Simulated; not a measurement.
# The perfect Al wire of staggered 3-rings, part 2 of 3

Aim: is the Al wire of staggered 3-rings a metal or a semiconductor?

DFT PBE, plane waves, PAW; relaxation of a wire's period (the session's first sound run).

So far. Step 2 (Relaxation of atoms and period): The cell's length comes to 4.297 Å with spin left out.

### 3. The perfect wire

This step: DFT PBE, plane waves, PAW; channels and complex bands of a perfect wire.

At the relaxed period the Bloch states of the perfect wire are found at each energy: those that move forward count the open channels, and those that decay describe how a disturbance dies away inside the wire itself. An energy step of 0.035 eV is under the 0.039 eV that the program asks for its thermal average at 300 K.

input.yaml

```yaml
crystal:
  lattice:
    - [10.033, 0.0, 0.0]
    - [0.0, 9.6, 0.0]
    - [0.0, 0.0, 4.2971974476]
  atoms:
    - { symbol: Al, position: [0.418531571, 0.648345435, 0.0] }
    - { symbol: Al, position: [0.418531571, 0.35161052, 0.0] }
    - { symbol: Al, position: [0.663898637, 0.499977978, 0.0] }
    - { symbol: Al, position: [0.336068796, 0.499977978, 0.5] }
    - { symbol: Al, position: [0.581435862, 0.648345435, 0.5] }
    - { symbol: Al, position: [0.581435862, 0.35161052, 0.5] }
kpoints:
  mp_grid: { grid: [1, 1, 19] }
  band_path: { path: ["Γ", Z], npoints: 50 }
scf:
  occupations: { method: fermi_dirac, width: 0.05 }
hamiltonian:
  xc: pbe
output:
  transmission:
    e_range: [-2, 2]
    de: 0.035
    kmesh: [1, 1]
    reduced_basis: true
    leads: [[0, 0]]
  dos: { e_range: [-5, 4] }
  write_potential: true
  write_density: true
  volumetric_format: npy
  elf: true
```

Command:

```
$ dft run input.yaml --threads 8 --pin off --max-ram 16384MiB --backend cpu --events-out ev --progress --plain --runs-dir out
```

Numbers of over 12 decimals in the logs are rounded to 6 here.

Output:

```text
[...]
Crystal: 6 atoms, lattice volume = 413.892 Å³
Basis set: ecut = 420 eV, 8063 PW (Γ)
Bands: 15, of which v1, the nominal top of the filled ones, is band 9 counted from 1 (8 counted from 0)
Symmetry: 8 space group operations
[...]
k-points: 10 of 19
[...]
SCF iter   1: F=—  HF=-3220.413543 eV  |F-HF|=—  |Δ(HF+E_count)|=         —  Δρ=1.60e-3  dr2=3.05e-2  ethr=1.77e-3  ⟨swp⟩=8.9  Hψ=1171  notcnv=0
[...]
SCF iter   6: F=-3220.409769 eV  HF=-3220.409769 eV  |F-HF|=1.04e-8  |Δ(HF+E_count)|=   1.24e-7  Δρ=8.76e-7  dr2=1.53e-8  ethr=5.56e-10  ⟨swp⟩=7.3  Hψ=649  notcnv=0
SCF 1 converged in 6 iterations: F = -3220.409769 eV  dr2 = 1.53e-8
[...]
NSCF: frozen V_eff on 51 k-points
transmission: 6 of 36 steps passed
transmission: 12 of 36 steps passed
[...]
transmission: 36 of 36 steps passed
WARN: The output density's exchange-correlation potential varies sharply where the density is thin. Do not read a vacuum level from v_tot or v_xc, or from such a field of the output density. On a cell that repeats whose density bears no net charge and no dipole along the vacuum's axis use v_es (v_loc + v_h of the components); under efield.dipole_correction with no amplitude use v_es + v_field, which holds any externa [...]
SCF converged after 6 iterations
Free energy (F): -3220.409769 eV
[...]
Internal energy: -3220.383661 eV  (E = F + TS)
E sigma→0 (E₀):  -3220.396715 eV
Entropy (-TS):   -0.026108 eV (-4.351 meV/atom)
Fermi energy:    -1.153181 eV
[...]
--- Band table (eV; the first three rows and the last of 10) ---
  k-point 0: bands = [... 5 lower, -3.1816, -2.9822, -1.9346, -0.3556, -0.3318, 0.1078, 0.1600, 0.4201, ... 2 higher]
  k-point 1: bands = [... 5 lower, -3.4149, -2.9620, -1.5360, -0.6313, -0.6112, 0.1165, 0.1797, 0.4255, ... 2 higher]
  k-point 2: bands = [... 5 lower, -3.3543, -2.9013, -1.1805, -1.1627, -0.7971, 0.1393, 0.2381, 0.4352, ... 2 higher]
  k-point 9: bands = [... 5 lower, -4.9515, -1.8243, -1.7837, -1.4558, -1.4158, -1.3998, -1.0590, 1.8430, ... 2 higher]
--- Transmission ---
  basis      : 845 plane waves across, 6 finite elements along
  points     : 1, standing for a mesh of 1 x 1
  filling    : by the input's occupations and mesh, since the crystals that have channels conduct as metals do. If one of these is a semiconductor, that mesh has misplaced its level
  energies   : 115 from -2.000000 to 1.990000 eV about the Fermi level, 0.035000 eV apart; the leads are filled to 0.000000 eV, and channels, transmission and decay are at -0.005000 eV
  crystal 0  : Al6, at the sites [0, 0], period 4.2972 Å: whole cells are its period
    offset         : up to 0.0000 Å between an atom of the period and one for which it stands
    filled         : 21.8 meV over the level at which it is neutral
    channels       : 6.000000e0 a spin
    conductance    : 4.8266e14 S/m² at 300 K; may be off by some 0.0 % by where its bands' edges are placed, 0.0 % from the distance to neutral
```

It took 50 s on 8 threads of Arm Neoverse V2, shared host; peak memory 1.7 GiB; 4.7 min of CPU time.

Reading the cycles: dr2 is the Hartree energy of the density residual (eV), the measure of convergence; HF is the Harris–Foulkes estimate of the energy, which meets the free energy F at convergence.

This step gave:

```yaml
energy_at_zero_smearing: -3220.3967 eV
channels_at_the_energy_nearest_the_fermi_level_one_spin: 6
conductance_of_the_lead_as_this_run_defines_it: 6.000 G₀
band_gap: 0 eV
```

Table of open channels of the lead, one spin by energy, zero at the Fermi level:

energy (eV), open channels of the lead, one spin and a bar from the least value:
```
   -2.000       4.00 ##################
   -1.895       2.00 ######
   -1.790       1.00 
   -1.685       1.00 
   -1.615       5.00 ########################
   -1.510       5.00 ########################
   -1.405       5.00 ########################
   -1.300       5.00 ########################
   -1.195       5.00 ########################
   -1.090       5.00 ########################
   -0.985       5.00 ########################
   -0.915       5.00 ########################
   -0.810       5.00 ########################
   -0.705       6.00 ##############################
   -0.600       6.00 ##############################
   -0.495       6.00 ##############################
   -0.390       6.00 ##############################
   -0.285       6.00 ##############################
   -0.215       6.00 ##############################
   -0.110       6.00 ##############################
   -0.005       6.00 ##############################
    0.100       6.00 ##############################
    0.205       6.00 ##############################
    0.310       6.00 ##############################
    0.415       6.00 ##############################
    0.485       6.00 ##############################
    0.590       6.00 ##############################
    0.695       6.00 ##############################
    0.800       5.00 ########################
    0.905       4.00 ##################
    1.010       4.00 ##################
    1.115       4.00 ##################
    1.185       4.00 ##################
    1.290       5.00 ########################
    1.395       4.00 ##################
    1.500       4.00 ##################
    1.605       1.00 
    1.710       2.00 ######
    1.815       2.00 ######
    1.885       2.00 ######
```

The slowest values at each energy, most degenerate partners merged, listed up to 1.5 1/Å. Table of Im kz of the slowest decaying states by energy, zero at the Fermi level:

```tsv
energy (eV)	decay 1 (Å⁻¹)	decay 2 (Å⁻¹)	decay 3 (Å⁻¹)	decay 4 (Å⁻¹)
-2.000	0.0186	0.223	0.974	0.998
-1.790	0.0296	0.0315	0.0485	0.943
-1.615	0.0577	0.916	0.944	0.994
-1.405	0.0609	0.882	0.912	0.964
-1.195	0.0570	0.848	0.880	0.933
-0.985	0.0445	0.812	0.846	0.901
-0.810	0.0179	0.781	0.816	0.873
-0.600	0.741	0.779	0.839	0.846
-0.390	0.700	0.740	0.802	0.810
-0.215	0.663	0.705	0.770	0.779
-0.005	0.616	0.661	0.730	0.739
0.205	0.565	0.612	0.687	0.696
0.415	0.509	0.558	0.640	0.651
0.590	0.457	0.507	0.598	0.609
0.800	0.00723	0.386	0.435	0.542
1.010	0.0539	0.0573	0.297	0.340
1.185	0.0693	0.0720	0.194	0.206
1.395	0.0783	0.0806	0.128	0.307
1.605	0.0436	0.0739	0.0800	0.0826
1.815	0.0751	0.0785	0.157	0.171
```

Electronic bands along the path, in eV, zero at the Fermi level:

```tsv
point	band 6	band 7	band 8	band 9	band 10	band 11	band 12	band 13
Γ	-2.03	-1.83	-0.78	0.80	0.82	1.26	1.31	1.57
halfway	-1.89	-1.60	-1.59	-1.38	1.25	1.34	1.36	1.80
Z	-4.00	-0.49	-0.49	-0.45	-0.45	-0.08	-0.08	3.19
```

Valence density in the ca plane at fractional y = 0.352, with atoms of Al within 0.2 Å of it. It is the smooth field of the valence electrons, not physical close to the nuclei.

Values in e/Å³, 24 rows by 14 columns, each cell a mean:
```
0.00 0.00 0.00 0.00 0.00 0.00 0.00 0.00 0.00 0.00 0.00 0.00 0.00 0.00
0.00 0.00 0.00 0.00 0.00 0.00 0.00 0.00 0.00 0.00 0.00 0.00 0.00 0.00
0.00 0.00 0.00 0.00 0.00 0.00 0.00 0.00 0.00 0.00 0.00 0.00 0.00 0.00
0.01 0.01 0.01 0.01 0.01 0.01 0.01 0.01 0.01 0.01 0.01 0.01 0.01 0.01
0.02 0.02 0.02 0.02 0.01 0.01 0.01 0.01 0.01 0.01 0.02 0.02 0.02 0.02
0.04 0.04 0.04 0.04 0.04 0.04 0.04 0.04 0.04 0.04 0.04 0.04 0.04 0.04
0.07 0.07 0.07 0.07 0.08 0.08 0.09 0.09 0.09 0.08 0.08 0.07 0.07 0.07
0.10 0.10 0.11 0.13 0.14 0.16 0.16 0.16 0.16 0.15 0.14 0.12 0.11 0.10
0.12 0.13 0.15 0.18 0.20 0.18 0.14 0.12 0.15 0.20 0.20 0.17 0.14 0.12
0.14 0.15 0.17 0.21 0.22 0.14 0.09 0.08 0.10 0.18 0.22 0.20 0.16 0.14
0.17 0.18 0.20 0.23 0.24 0.17 0.10 0.09 0.12 0.20 0.24 0.22 0.19 0.17
0.20 0.21 0.23 0.24 0.25 0.22 0.18 0.17 0.19 0.24 0.25 0.24 0.22 0.21
0.12 0.16 0.22 0.24 0.23 0.21 0.20 0.19 0.20 0.22 0.23 0.24 0.20 0.14
0.07 0.10 0.18 0.23 0.21 0.17 0.16 0.15 0.16 0.18 0.22 0.23 0.15 0.09
0.09 0.12 0.19 0.21 0.18 0.15 0.13 0.13 0.14 0.16 0.20 0.22 0.16 0.10
0.15 0.17 0.19 0.17 0.15 0.12 0.11 0.11 0.12 0.13 0.16 0.18 0.18 0.16
0.13 0.13 0.12 0.11 0.10 0.09 0.09 0.09 0.09 0.09 0.10 0.11 0.12 0.13
0.06 0.06 0.06 0.05 0.05 0.05 0.05 0.05 0.05 0.05 0.05 0.05 0.06 0.06
0.02 0.02 0.02 0.02 0.03 0.03 0.03 0.03 0.03 0.03 0.02 0.02 0.02 0.02
0.01 0.01 0.01 0.01 0.01 0.01 0.01 0.01 0.01 0.01 0.01 0.01 0.01 0.01
0.00 0.00 0.00 0.00 0.00 0.00 0.01 0.01 0.01 0.00 0.00 0.00 0.00 0.00
0.00 0.00 0.00 0.00 0.00 0.00 0.00 0.00 0.00 0.00 0.00 0.00 0.00 0.00
0.00 0.00 0.00 0.00 0.00 0.00 0.00 0.00 0.00 0.00 0.00 0.00 0.00 0.00
0.00 0.00 0.00 0.00 0.00 0.00 0.00 0.00 0.00 0.00 0.00 0.00 0.00 0.00
```
Columns run along c (4.3 Å), rows up along a (10.0 Å). Atoms in or near the plane, at fractional coordinates: Al at (0.00, 0.42), Al at (0.50, 0.58).

ELF in the ca plane at fractional y = 0.352, with atoms of Al within 0.2 Å of it. It is the smooth field of the valence electrons, not physical close to the nuclei.

Ten even steps from '_' (0.00) to '@' (0.82), each cell a mean:
```
____________________________
____________________________
......__________________....
----::....________......::--
++====--::::::::::::----==++
******++++++++++++++++++****
########%%%%%%%%%%%%########
**##%%%%@@@@@@%%@@@@@@%%####
****%%@@@@##--::==%%@@%%##**
++**##@@%%--::++..++@@%%##**
**####%%%%--..::..++%%%%##**
**##%%@@@@##==--++%%@@%%%%##
..--##@@%%%%######%%%%%%++::
++..++%%%%##******##%%%%::::
::::**@@%%##**++**##@@@@==::
**##@@@@%%##****##%%@@@@@@##
@@@@@@%%%%##########%%@@@@@@
######******######******####
==========++++**++++========
......::::--======--::::....
________....::::::....______
______________..____________
____________________________
____________________________
```
Columns run along c (4.3 Å), rows up along a (10.0 Å). Atoms in or near the plane, at fractional coordinates: Al at (0.00, 0.42), Al at (0.50, 0.58).

Electrostatic potential energy in the ca plane at fractional y = 0.352, with atoms of Al within 0.2 Å of it. With pseudopotentials it is smooth inside the atoms' cores, unlike the true potential.

Values in eV, 24 rows by 14 columns, each cell a mean:
```
  3   3   3   3   3   3   3   3   3   3   3   3   3   3
  3   3   3   3   3   3   3   3   3   3   3   3   3   3
  3   3   3   3   3   3   3   3   3   3   3   3   3   3
  3   3   3   3   3   3   3   3   3   3   3   3   3   3
  2   2   2   3   3   3   3   3   3   3   3   3   2   2
  2   2   2   2   2   2   2   2   2   2   2   2   2   2
  1   1   1   1   1   0  -1  -1   0   1   1   1   1   1
  0   0   1   0  -2  -6  -9 -11  -8  -4  -1   0   0   0
  0   0   0  -2  -8 -17 -18 -17 -18 -14  -6  -1   0   0
  1   0   0  -4 -14 -17 -10  -7 -12 -18 -10  -2   0   0
 -2  -1  -1  -4 -12 -18 -12 -10 -14 -17  -9  -3  -1  -1
-12 -10  -6  -4  -6 -13 -17 -17 -16 -10  -5  -4  -7 -11
-15 -17 -15  -7  -3  -3  -5  -6  -5  -3  -4  -9 -17 -17
 -6 -12 -18 -10  -2   0   0   0   0  -1  -4 -14 -17  -9
-11 -15 -17  -8  -2   0   0   0   0   0  -3 -12 -18 -13
-17 -16  -9  -3   0   0   0   0   0   0  -1  -5 -12 -16
 -5  -3  -1   0   1   1   0   0   1   1   1   0  -2  -4
  1   1   1   2   2   2   1   1   1   2   2   2   1   1
  2   2   2   2   2   2   2   2   2   2   2   3   2   2
  3   3   3   3   3   3   2   2   3   3   3   3   3   3
  3   3   3   3   3   3   3   3   3   3   3   3   3   3
  3   3   3   3   3   3   3   3   3   3   3   3   3   3
  3   3   3   3   3   3   3   3   3   3   3   3   3   3
  3   3   3   3   3   3   3   3   3   3   3   3   3   3
```
Columns run along c (4.3 Å; values clipped at the 3rd and 97th percentile), rows up along a (10.0 Å). Atoms in or near the plane, at fractional coordinates: Al at (0.00, 0.42), Al at (0.50, 0.58).

By hand: the program gives 4.8266 × 10^14 S/m² over the cell's cross-section of 96.32 Å² = 9.632 × 10^-19 m², so one cell conducts 4.649 × 10^-4 S. Divided by G0 = 2e²/h = 7.748 × 10^-5 S this is 6.00 G0, a resistance of 2.15 kΩ.

At the computed energy nearest the Fermi level there are 6 channels a spin, and the thermal average gives 6.00 G₀.

### 4. Another level of theory, level LDA, cutoff 420 eV

This step: DFT LDA, plane waves, PAW; bands of a perfect wire at the PBE geometry.

The atoms stay at the PBE geometry and the functional changes. At fixed atoms LDA and the gradient-corrected functionals usually give like bands; this run checks that. Against the first PBE run of this kind, the mesh along the wire has 14 points against 19.

input.yaml, the sections that differ from step 3:

```yaml
kpoints:
  mp_grid: { grid: [1, 1, 14] }
  band_path: { path: ["Γ", Z], npoints: 50 }
hamiltonian:
  xc: lda
# crystal, scf: as in step 3
# output: removed
```

Output:

```text
[...]
Crystal: 6 atoms, lattice volume = 413.892 Å³
Basis set: ecut = 420 eV, 8063 PW (Γ)
Bands: 15, of which v1, the nominal top of the filled ones, is band 9 counted from 1 (8 counted from 0)
Symmetry: 8 space group operations
[...]
k-points: 8 of 14
[...]
SCF iter   1: F=—  HF=-3071.906860 eV  |F-HF|=—  |Δ(HF+E_count)|=         —  Δρ=2.53e-3  dr2=7.60e-2  ethr=1.77e-3  ⟨swp⟩=9.4  Hψ=929  notcnv=0
[...]
SCF iter   7: F=-3071.888999 eV  HF=-3071.888999 eV  |F-HF|=1.44e-10  |Δ(HF+E_count)|=   5.70e-9  Δρ=2.68e-7  dr2=4.59e-10  ethr=1.66e-10  ⟨swp⟩=1.0  Hψ=345  notcnv=0
SCF 1 converged in 7 iterations: F = -3071.888999 eV  dr2 = 4.59e-10
[...]
SCF converged after 7 iterations
Free energy (F): -3071.888999 eV
[...]
Internal energy: -3071.862151 eV  (E = F + TS)
E sigma→0 (E₀):  -3071.875575 eV
Entropy (-TS):   -0.026849 eV (-4.475 meV/atom)
Fermi energy:    -1.321382 eV
[...]
--- Band table (eV; the first three rows and the last of 8) ---
  k-point 0: bands = [... 5 lower, -3.2913, -3.1039, -2.1036, -0.5011, -0.4722, -0.0572, 0.0001, 0.2529, ... 2 higher]
  k-point 1: bands = [... 5 lower, -3.5508, -3.0667, -1.4481, -0.9640, -0.9399, -0.0402, 0.0362, 0.2634, ... 2 higher]
  k-point 2: bands = [... 5 lower, -3.4414, -2.9553, -1.7610, -1.7384, -0.3826, 0.0078, 0.1389, 0.2714, ... 2 higher]
  k-point 7: bands = [... 5 lower, -5.3039, -1.7939, -1.7939, -1.7538, -1.7538, -1.3587, -1.3587, 1.8684, ... 2 higher]
```

The job ended after 2.3 s (8 threads; peak memory 0.64 GiB).

This step gave:

```
energy at zero smearing : -3071.8756 eV
```

The electronic bands at the labelled points (eV, zero at the Fermi level):

```tsv
point	band 6	band 7	band 8	band 9	band 10	band 11	band 12	band 13
Γ	-1.97	-1.78	-0.78	0.82	0.85	1.26	1.32	1.57
halfway	-1.90	-1.56	-1.55	-1.33	1.26	1.36	1.38	1.81
Z	-3.98	-0.47	-0.47	-0.43	-0.43	-0.04	-0.04	3.19
```

Bands cross the Fermi level, as under PBE at the relaxed period.

### 5. Levels at the same atoms, level PBEsol, cutoff 420 eV

This step: DFT PBEsol, plane waves, PAW; bands of a perfect wire at the PBE geometry.

The atoms stay at the PBE geometry and the functional changes. At fixed atoms LDA and the gradient-corrected functionals usually give like bands; this run checks that. Against the first PBE run of this kind, the mesh along the wire has 14 points against 19.

Changes to input.yaml since step 4:

```diff
@@ -18,2 +18,2 @@
 hamiltonian:
-  xc: lda
+  xc: pbesol
```

Output:

```text
[...]
Crystal: 6 atoms, lattice volume = 413.892 Å³
Basis set: ecut = 420 eV, 8063 PW (Γ)
Bands: 15, of which v1, the nominal top of the filled ones, is band 9 counted from 1 (8 counted from 0)
Symmetry: 8 space group operations
[...]
k-points: 8 of 14
[...]
--- Band table (eV; the first three rows and the last of 8) ---
  k-point 0: bands = [... 5 lower, -3.1965, -3.0074, -1.9446, -0.3828, -0.3538, 0.0819, 0.1218, 0.3895, ... 2 higher]
  k-point 1: bands = [... 5 lower, -3.4299, -2.9700, -1.3007, -0.8408, -0.8167, 0.0979, 0.1583, 0.3994, ... 2 higher]
  k-point 2: bands = [... 5 lower, -3.3187, -2.8583, -1.6370, -1.6147, -0.2292, 0.1374, 0.2632, 0.4045, ... 2 higher]
  k-point 7: bands = [... 5 lower, -5.1762, -1.6738, -1.6738, -1.6355, -1.6355, -1.2530, -1.2530, 1.9926, ... 2 higher]
[key lines of the parts left out:]
SCF converged after 6 iterations
Free energy (F): -3141.960316 eV
Fermi energy:    -1.201973 eV
```

Elapsed: 1.8 s, on 8 threads; peak memory 0.66 GiB; 12 s of CPU time.

The electronic bands at the labelled points (eV, zero at the Fermi level):

```tsv
point	band 6	band 7	band 8	band 9	band 10	band 11	band 12	band 13
Γ	-1.99	-1.81	-0.74	0.82	0.85	1.28	1.32	1.59
halfway	-1.87	-1.58	-1.57	-1.35	1.28	1.37	1.38	1.81
Z	-3.97	-0.47	-0.47	-0.43	-0.43	-0.05	-0.05	3.19
```

Bands cross the Fermi level, as under PBE at the relaxed period.

### 6. Levels at the same atoms, level r2SCAN, cutoff 500 eV

This step: DFT r2SCAN, plane waves, PAW; bands of a perfect wire at the PBE geometry.

The atoms stay at the PBE geometry and the functional changes. r2SCAN also reads the kinetic-energy density; it often gives larger moments and wider gaps than PBE, at a higher cost. Against the first PBE run of this kind, the cutoff is 500 eV against 420 and the mesh along the wire has 14 points against 19.

Changes to input.yaml since step 5:

```diff
@@ -18,2 +18,2 @@
 hamiltonian:
-  xc: pbesol
+  xc: r2scan
```

Output:

```text
[...]
Crystal: 6 atoms, lattice volume = 413.892 Å³
Basis set: ecut = 500 eV, 10541 PW (Γ), exchange–correlation on 300×288×128 points (64 copies of the dense FFT grid, shifted against one another)
Bands: 15, of which v1, the nominal top of the filled ones, is band 9 counted from 1 (8 counted from 0)
Symmetry: 8 space group operations
[...]
k-points: 8 of 14
[...]
--- Band table (eV; the first three rows and the last of 8) ---
  k-point 0: bands = [... 5 lower, -3.4419, -3.2263, -1.8948, -0.3889, -0.3574, 0.1750, 0.1844, 0.4739, ... 2 higher]
  k-point 1: bands = [... 5 lower, -3.5958, -3.1860, -1.2557, -0.8520, -0.8266, 0.1899, 0.2239, 0.4820, ... 2 higher]
  k-point 2: bands = [... 5 lower, -3.4742, -3.0653, -1.6846, -1.6617, -0.1281, 0.2196, 0.3370, 0.4801, ... 2 higher]
  k-point 7: bands = [... 5 lower, -5.4250, -1.7297, -1.7297, -1.6891, -1.6891, -1.3299, -1.3299, 2.2001, ... 2 higher]
[key lines of the parts left out:]
SCF converged after 6 iterations
Free energy (F): -3237.322619 eV
Fermi energy:    -1.218227 eV
```

The job ended after 4.4 s (8 threads; peak memory 1.3 GiB).

Bands cross the Fermi level, as under PBE at the relaxed period.

(Continued in part 3 of 3.)

[Logs are printed without paths, hosts, clocks, repeated set-up lines and the standing remarks that a program may print on its own settings, such as how far it seeks lower states.]

[Hosts, paths, dates, database ids (printed as entryN), source tags and the programs' standing remarks are cut or masked in the printed files.]
